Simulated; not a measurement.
# Random zinc-blende alloy of GaAs and GaP: a local change and its effect

Aim: the local effect of Al on a Ga site, with both cells relaxed alike.

Program: an electronic-structure code. Level of theory: Kohn-Sham DFT, PBE, PAW set soft_1, plane waves. Results are calculated unless marked as measured.

## (1) The structure

The cell holds 64 atoms: 32 Ga, 12 As and 20 P. Cell: a = 11.053 Å, b = 11.053 Å, c = 11.053 Å, α = 90.0°, β = 90.0°, γ = 90.0°. Zinc-blende GaAs, 2 x 2 x 2 conventional cells, 20 of 32 As sites given to P at random (x = 0.625), lattice by Vegard's rule (a = 5.527 A); every coordinate displaced by a Gaussian of 0.05 A.

## (2) The script

ASE makes the structure inside the script; the seeds are typed, so the same atoms come back each time. Only Γ is sampled; the cell is 11.0 Å or more across in its periodic directions. A smearing of 0.025 eV is typed, for levels that come near the Fermi level; it changes nothing where a wide gap is open. The PAW files are read from a folder beside the script (unnamed code's set soft_1), and the density starts from superposed atoms. Relaxations have a force tolerance of 0.05 eV/Å and at most 120 steps, at fixed cell. The atoms of both cells are relaxed, so that the comparison isn't against displaced atoms; any strain of the cell stays.

File local_change.py:

```python
import time
import warnings
from pathlib import Path
import numpy as np
from ase.build import bulk
from ase.geometry import find_mic
import dft as az

warnings.simplefilter("ignore", az.DeckWarning)
u = bulk('GaAs', 'zincblende', a=5.5267, cubic=True)
atoms = u.repeat([2, 2, 2])
rng = np.random.default_rng(500)
sites = rng.permutation([a.index for a in atoms if a.symbol == 'As'])
new = ['P'] * 20
for k, e in zip(sites, new): atoms[k].symbol = e
atoms.rattle(0.05, seed=500)
atoms.wrap()
print("formula", atoms.get_chemical_formula(mode="reduce") if len(atoms) < 20 else atoms.get_chemical_formula())
print("cell (A, deg)", np.round(atoms.cell.cellpar(), 3))

def setup(atoms):
    return (
        az.Crystal.from_ase(atoms)
        .calculation()
        .functional("pbe")
        .pseudopotentials("paw", paw={"folder": "./paw"}, xc_functional="pbe")
        .basis(420)
        .kpoints(1, 1, 1)
        .occupations("fermi_dirac", width=0.025)
    )

def relaxed(atoms):
    steps = []
    calc = setup(atoms).relax(force_tolerance=0.05, max_steps=120).forces()
    keep = lambda event: steps.append(event["data"]) if event["event"] == "relax_step" and event["data"].get("accepted", True) else None
    try:
        az.Session.from_yaml(calc.to_yaml()).plan(threads=4).execute(on_event=keep)
    except az.NonConvergedError as error:
        print("relaxation stopped at the step limit:", str(error).split(". ")[0])
    final = atoms.copy()
    final.set_cell(steps[-1].get("cell_ang", atoms.cell))
    final.positions = steps[-1]["positions_ang"]
    print(f"{len(steps)} steps, energy change {steps[-1]['lagrangian_ev'] - steps[0]['lagrangian_ev']:+.3f} eV, largest force component {steps[-1]['allowed_force_max_ev_ang']:.3f} eV/A", flush=True)
    return final

def gap_of(report):
    e = np.concatenate(report["eigenvalues_ev"]); f = np.concatenate(report["occupations"])
    f = f / f.max()  # a half-filled level counts on both sides, so the gap is then zero
    return e[f > 0.3].max(), e[f < 0.7].min()

site = 2
where = atoms.positions[site].copy()
changed = atoms.copy()
changed[site].symbol = "Al"
valence = {'Al': 3, 'As': 15, 'Ga': 13, 'P': 5}
results = {}
for name, cell in (("as built", atoms), ("Al on site 2", changed)):
    start = time.time()
    final = relaxed(cell)
    final.set_constraint()
    out = setup(final).forces().band_table().populations(orbitals="intrinsic").run(threads=4)
    r = out.report
    rows = np.genfromtxt(Path(out.write_results(name.replace(" ", "_"))) / "populations.tsv", dtype=str, comments="#")
    q = np.array([valence[x] for x in final.symbols]) - np.bincount(rows[:, 0].astype(int), weights=rows[:, 4:].astype(float).sum(1))
    homo, lumo = gap_of(r)
    results[name] = r["free_energy_ev"]
    print(f"\n{name}: F = {r['free_energy_ev']:.4f} eV, gap {max(lumo - homo, 0):.3f} eV, moment {r['magnetization_mub']:.2f} muB, largest force {np.linalg.norm(r['forces_ev_ang'], axis=1).max():.3f} eV/A, {time.time() - start:.0f} s")
    centre = final.positions[site] if len(final) == len(atoms) else where
    where = centre
    d = np.linalg.norm(find_mic(final.positions - centre, final.cell)[0], axis=1)
    moved = np.linalg.norm(find_mic(final.positions - cell.positions, final.cell)[0], axis=1)
    print("  nearest the site: atom, distance (A), charge (e), move in the relaxation (A)")
    for a in np.argsort(d)[:9]:
        print(f"  {final.symbols[a]:2s}{a:4d} {d[a]:7.3f} {q[a]:+7.3f} {moved[a]:7.3f}")
    levels = np.sort(np.concatenate(r["eigenvalues_ev"])) - r["fermi_energy_ev"]
    middle = np.searchsorted(levels, 0)
    print("  levels about E_F (eV):", levels[max(middle - 6, 0) : middle + 6].round(2).tolist())
first, second = results.values()
print(f"\nF(changed) - F(as built) = {second - first:.3f} eV (no chemical potentials taken off)")
```

The run is started by

```sh
> python local_change.py
```

Output:

```text
formula As12Ga32P20
cell (A, deg) [11.053 11.053 11.053 90.    90.    90.   ]
4 steps, energy change -3.298 eV, largest force component 0.025 eV/A

as built: F = -194463.3959 eV, gap 1.227 eV, moment 0.00 muB, largest force 0.031 eV/A, 84 s
  nearest the site: atom, distance (A), charge (e), move in the relaxation (A)
  Ga   2   0.000  +0.086   0.064
  P   39   2.354  -0.104   0.087
  P   37   2.359  -0.104   0.079
  As   1   2.430  -0.080   0.122
  As   3   2.435  -0.079   0.101
  Ga  52   3.804  +0.085   0.173
  Ga  36   3.808  +0.106   0.069
  Ga  16   3.846  +0.103   0.054
  Ga   8   3.856  +0.093   0.127
  levels about E_F (eV): [-1.65, -1.64, -1.62, -0.66, -0.63, -0.62, 0.61, 0.69, 0.7, 0.71, 0.74, 0.82]
4 steps, energy change -3.293 eV, largest force component 0.035 eV/A

Al on site 2: F = -191218.2668 eV, gap 1.247 eV, moment 0.00 muB, largest force 0.042 eV/A, 83 s
  nearest the site: atom, distance (A), charge (e), move in the relaxation (A)
  Al   2   0.000  +0.394   0.062
  P   39   2.351  -0.186   0.084
  P   37   2.354  -0.185   0.078
  As   1   2.422  -0.161   0.129
  As   3   2.429  -0.160   0.103
  Ga  36   3.804  +0.105   0.070
  Ga  52   3.804  +0.084   0.171
  Ga  16   3.844  +0.103   0.054
  Ga  38   3.859  +0.108   0.097
  levels about E_F (eV): [-1.64, -1.64, -1.62, -0.66, -0.64, -0.63, 0.62, 0.69, 0.71, 0.71, 0.8, 0.83]

F(changed) - F(as built) = 3245.129 eV (no chemical potentials taken off)
```

It took 2.8 min on 4 threads of Arm Neoverse V1, shared host; peak memory 1.9 GiB.

## (3) Results

| Item | Value |
| --- | --- |
| distance to the 2 nearest P | 2.356 → 2.353 Å on average |
| distance to the 2 nearest As | 2.432 → 2.426 Å on average |
| energy difference, no chemical potentials | 3245.1 eV |
| gap on the mesh | 1.23 → 1.25 eV |

In words: With Al in place of Ga the distance from the site to its first shell goes from 2.356 to 2.353 Å for the 2 P and from 2.432 to 2.426 Å for the 2 As. The distance between filled and empty levels goes from 1.23 to 1.25 eV. The levels of the two cells aren't aligned or projected, so a change can't be laid to the new atom's own level or to a shifted band edge. Only the neutral cell was run, with its images one cell apart, and the energy difference becomes a formation energy only with chemical potentials. Unless the band edges fold onto the sampled k-points, the gap at this level is narrower than the printed one, by up to an eV in wide bands, and a small gap may close. Local and semilocal functionals put gaps too low. The k-sampling is coarse for a crystal this narrow and wasn't tested: gaps can be off by tenths of an eV or more and small forces by their own size; differences on the same mesh are the more reliable part, a hybrid's apart. Spin–orbit coupling is left out, and it can shift gaps where As states form a band edge.

[Logs are printed without paths, hosts, clocks, repeated set-up lines and the standing remarks that a program may print on its own settings, such as how far it seeks lower states.]

[Hosts, paths, dates, database ids (printed as entryN), source tags and the programs' standing remarks are cut or masked in the printed files.]

[Scripts of this kind were picked in part by their result: those with far moves, changed bonds, near-zero gaps or large misses at database cells are mostly left out.]
